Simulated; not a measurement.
# NH3 on Ti(0001), fcc start, 2x2 cell: photoemission fingerprints, part 3 of 3

Aim: how the adsorbate changes the work function, the valence spectrum and the core levels in NH3 on Ti(0001), fcc start, 2x2 cell.

DFT, PBE, plane-wave PAW, default files, scalar-relativistic.

So far, work function, upper face (eV): step 2 (the clean face) 4.41; step 3 (relaxing the atoms) 2.96.

In doubt: the core-hole state may not be the lowest (step 5), which bears on core levels.

**4. Bands by layer (continued)**

Regions along c: top from 13.3 to 20.8 Å, middle from 10.4 to 13.3 Å, bottom from 3.5 to 10.4 Å.

States with weight above 0.08 nearest the zero at K of the zone, within the window kept, -6.3 to 1.0 eV (levels that the program groups as degenerate share a row):

```
E (eV)  weight, total  weight, top  weight, middle  weight, bottom
 -0.82           0.43         0.11            0.27            0.06
 -0.72           0.46         0.10            0.30            0.06
 -0.72           0.98         0.06            0.03            0.90
 -0.12           0.48         0.46            0.01            0.01
 -0.06           0.98         0.02            0.45            0.51
 -0.06           0.97         0.47            0.16            0.34
  0.09           1.00         0.00            0.01            0.99
  0.20           0.28         0.23            0.02            0.03
  0.27           0.99         0.00            0.11            0.88
  0.28           0.57         0.47            0.04            0.07
```

States with weight above 0.08 nearest the zero at Γ of the zone, within the window kept, -6.3 to 1.0 eV (levels that the program groups as degenerate share a row):

```
E (eV)  weight, total  weight, top  weight, middle  weight, bottom
 -0.57           0.74         0.65            0.05            0.04
 -0.11           0.98         0.04            0.12            0.81
  0.36           0.97         0.06            0.44            0.48
  0.47           0.96         0.08            0.12            0.76
  0.66           0.72         0.29            0.24            0.18
  0.66           0.72         0.30            0.24            0.19
  0.71           0.29         0.07            0.17            0.05
  0.71           0.29         0.07            0.17            0.05
  0.72           0.89         0.07            0.28            0.53
  0.72           0.89         0.07            0.28            0.53
```

The largest force component on a free atom is 0.030 eV/Å, so the atoms are at rest for these settings too. At the Fermi level the DOS is 29.75 states/eV a cell, and on the broadened curves Ti 3d holds 86 % of the total there.

**5. Core levels by total-energy differences**

XPS shifts tell sites apart. Each chosen atom gets a core hole in a self-consistent pass of its own.

File input.yaml:

```yaml
crystal:
  lattice:
    - [5.88, 0.0, 0.0]
    - [2.94, 5.0922293743, 0.0]
    - [0.0, 0.0, 23.705]
  atoms:
    - { symbol: H, position: [0.355427794, 0.0722122994, 0.7067774815] }
    - { symbol: H, position: [0.0732501789, 0.3546592886, 0.7067466217] }
    - { symbol: H, position: [0.0729750661, 0.072462731, 0.7067546202] }
    - { symbol: N_h, position: [0.167228492, 0.1664253142, 0.6897662033] }
    - { symbol: Ti, position: [-0.0070743351, -0.0070413898, 0.6085223937] }
    - { symbol: Ti_h, position: [0.5137914765, -0.0069587085, 0.6085244785] }
    - { symbol: Ti, position: [-0.007111521, 0.5139565941, 0.6085218727] }
    - { symbol: Ti_h, position: [0.4999797498, 0.4999555824, 0.6081818093] }
    - { symbol: Ti, position: [0.8377885448, 0.3310192728, 0.517099214] }
    - { symbol: Ti, position: [0.3309453862, 0.3310580083, 0.5171035105] }
    - { symbol: Ti, position: [0.8332307005, 0.8333223277, 0.5137157593] }
    - { symbol: Ti, position: [0.3309706302, 0.8378491435, 0.5171007063] }
    - { symbol: Ti_h, position: [0.0, 0.0, 0.414469521] }
    - { symbol: Ti, position: [0.5, 0.0, 0.414469521] }
    - { symbol: Ti, position: [0.0, 0.5, 0.414469521] }
    - { symbol: Ti, position: [0.5, 0.5, 0.414469521] }
    - { symbol: Ti, position: [0.833333333, 0.333333333, 0.316388947] }
    - { symbol: Ti, position: [0.333333333, 0.333333333, 0.316388947] }
    - { symbol: Ti, position: [0.833333333, 0.833333333, 0.316388947] }
    - { symbol: Ti, position: [0.333333333, 0.833333333, 0.316388947] }
kpoints:
  mp_grid: { grid: [6, 6, 1] }
scf:
  occupations: { method: fermi_dirac, width: 0.05 }
  n_extra_bands: 16
hamiltonian:
  xc: pbe
  pseudopotentials: { kind: paw }
output:
  forces: true
  write_potential: true
  volumetric_format: []
  core_levels:
    shells: { N_h: "1s", Ti_h: "2p" }
    counted_from: fermi_level
    add_spin: false
efield:
  axis: 3
  dipole_correction: true
```

Command:

```
$ dft run input.yaml --threads 8 --pin off --max-ram 20480MiB --backend cpu --events-out ev --progress --plain --runs-dir out
```

The job ended after 5.6 min (8 threads of Arm Neoverse V1, shared host; peak memory 3.7 GiB; 43 min of CPU time).

Each level is the free energy with the hole less that without it. The electron goes to the Fermi level, so the difference is a binding energy from E_F. The hole's nearest image is 5.9 Å away, and the holes carry no spin, so absolute levels are rough.

```
atom     region  shell  level (eV)  shift (eV)     j lines (eV)  doubts
  N4  adsorbate     1s      399.60           -                -       -
 Ti6    layer 1     2p      453.92       +0.01  457.66 / 452.05       -
 Ti8    layer 1     2p      453.92       +0.01  457.66 / 452.05       -
Ti13    layer 3     2p      453.91       +0.00  457.65 / 452.04       -
```

Levels of p, d and f shells are means over their two j lines, weighted by degeneracy; the splitting comes from the atom's own solve. Shifts count from the last listed atom of each element.

The Ti 2p lines of the listed atoms alone (other atoms of the cell aren't counted), as Gaussians 0.5 eV wide, no depth weighting. Table of intensity by Ti 2p level; read off at these points:

Ti 2p level (eV), intensity (%) and a bar:
```
   451.00          0 
   451.20          0 
   451.40          1 
   451.60         11 ###
   451.80         51 ###############
   452.00         97 #############################
   452.06        100 ##############################
   452.20         77 #######################
   452.40         25 ########
   452.60          3 #
   452.80          0 
   453.00          0 
   453.20          0 
   453.40          0 
   453.60          0 
   453.80          0 
   454.00          0 
   454.20          0 
   454.40          0 
   454.60          0 
   454.80          0 
   455.00          0 
   455.20          0 
   455.40          0 
   455.60          0 
   455.80          0 
   456.00          0 
   456.20          0 
   456.40          0 
   456.60          0 
   456.80          0 
   457.00          0 
   457.20          5 #
   457.40         24 #######
   457.60         48 ##############
   457.65         50 ###############
   457.80         40 ############
   458.00         14 ####
   458.20          2 #
   458.40          0 
   458.60          0
```

**6. Summary of results**

| Item | Value |
| --- | --- |
| work function | 2.96 eV (other face 4.48 eV) |
| change from the clean face | -1.44 eV |
| Ti 3d centre of the filled part above −10 eV, from the plotted curve, layer 1 | -1.17 eV |
| Ti 3d centre of the filled part above −10 eV, from the plotted curve, layer 3 | -1.25 eV |
| Ti core shifts among the listed atoms, from the last listed one | +0.00 to +0.01 eV |

In words: The Fermi level of NH3 on Ti(0001), fcc start, 2x2 cell lies 2.96 eV (other face 4.48 eV) below the vacuum, a change of -1.44 eV from the clean face. Only the strongest levels a point were stored, too few to count surface states. After relaxation N4 stands 1.93 Å above the top layer, bonded to 3 Ti atoms at 2.61 Å. The bare lower face differs from the lower face of the clean 1×1 slab by 0.01 eV, a measure of the error from mesh and slab. Core shifts: Ti +0.00 to +0.01 eV. At 21.2 eV the valence spectrum has its highest listed peaks within 10.8 eV at 0.8 eV (Ti 3d), 1.7 eV (Ti 3d), 6.2 eV (N 2p) and 9.7 eV (N 2p). At 1486.7 eV the valence spectrum has its highest listed peaks within 13 eV at 0.8 eV (Ti 3d), 2.0 eV (Ti 4s), 2.9 eV (Ti 4s), 3.5 eV (Ti 4s) and 4.4 eV (Ti 4s), and the deeper N 2s line at 19.6 eV is higher still. The shell named is the one with most of the intensity, cross sections included, not always the one with most states there. In the main run, from 1486.7 eV towards hard X-rays the Ti 4s share grows by 40 points, as its cross section falls more slowly with photon energy than those of the shells it gains on. The run has no spin polarisation and ends without a clear gap; magnetic or distorted states weren't searched for. The slab's own atoms span 6.9 Å, so bulk bands appear as a few quantum-well levels, and states of the two faces can mix. The program warns of density or levels in the vacuum in some of these runs, so vacuum levels and energy differences can be a little off.

[Logs are printed without paths, hosts, clocks, repeated set-up lines and the standing remarks that a program may print on its own settings, such as how far it seeks lower states.]

[Hosts, paths, dates, database ids (printed as entryN), source tags and the programs' standing remarks are cut or masked in the printed files.]

[Maps of the electrostatic potential energy from the program leave out the sawtooth potential of an applied field or a dipole correction, so their vacuum need not be flat; work functions include it.]
